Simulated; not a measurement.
# 1T-PtSSe 6 layers, AA: dipole of the cell against applied field, fitted and tested on a withheld row

System: 1T-PtSSe 6 layers, AA, 6 Se, 6 Pt and 6 S in the cell. Cell as run: a = 3.668, b = 3.668, c = 44.266 Å, angles 90.0, 90.0, 120.0°, 18 atoms. From the study “6-layer 1T-PtSSe (AA) in a perpendicular field”.

Method: plane-wave DFT, PBE-D3(BJ), built-in PAW; response to a field along the normal, atoms held. The program's warnings: xc potential rough in thin density. There is no gap over 0.03 eV, with or without the field. The main runs have no spin polarisation; a magnetic state could lie lower and would change these results. Spin-orbit coupling is left out, which matters for the bands of elements this heavy.

The table, with one value held back:

```tsv
applied field (V/Å)	dipole of the cell (e·Å)
-0.1	-0.2655
0	?
0.1	0.0977
0.2	0.2795
0.3	0.4613
```

**Question.** Fit the rows given and predict the dipole of the cell at applied field = 0 V/Å.

**Law.** In a weak field the induced dipole is proportional to the field, so the points should lie on a straight line whose intercept is the permanent dipole. In symbols, p = c0 + c1 F, with dipole of the cell in e·Å.

**Fit.** Least squares on 4 rows: the means are 0.125 for F and 0.14325 for the value; the sums about the means are Sxx = 0.0875 and Sxy = 0.158985. So c1 = Sxy/Sxx = 1.81697 and c0 = 0.14325 − c1 × 0.125 = -0.083871.

```tsv
applied field (V/Å)	computed	fit	computed − fit
-0.1	-0.2655	-0.26557	0.00007
0.1	0.0977	0.09783	-0.00013
0.2	0.2795	0.27952	-0.00002
0.3	0.4613	0.46122	0.00008
```

The slope, 1.82 e Å²/V, is the response of the cell; times 14.40 eV Å it is a polarisability volume α of 26.2 Å³. Over the cell's area of 11.65 Å², 4πα/A = 28.2 Å, which in a slab model is d (1 − 1/ε).

**Prediction.** At applied field = 0 V/Å the law predicts -0.08387 e·Å. The computed value is -0.0839 e·Å, within one unit of its last digit of the prediction. The row lies between fitted rows, so this is an interpolation. The miss is of the size of the rounding of the printed values.

Measured cost of this study's runs, whether or not they are used above (PBE-D3(BJ), PtSeS, 18 atoms, k-mesh 18×18×1, cutoff 420 eV), all on 4 threads of Arm Neoverse N1, shared host:

| run | runs | wall time |
| --- | --- | --- |
| SCF, bands and DOS | 1 | 7.3 min |
| SCF and bands | 4 | 8.1 to 8.4 min each |

[Logs are printed without paths, hosts, clocks, repeated set-up lines and the standing remarks that a program may print on its own settings, such as how far it seeks lower states.]

[Hosts, paths, dates, database ids (printed as entryN), source tags and the programs' standing remarks are cut or masked in the printed files.]

[Maps of the electrostatic potential energy from the program leave out the sawtooth potential of an applied field or a dipole correction, so their vacuum need not be flat; planar profiles and work functions include it.]
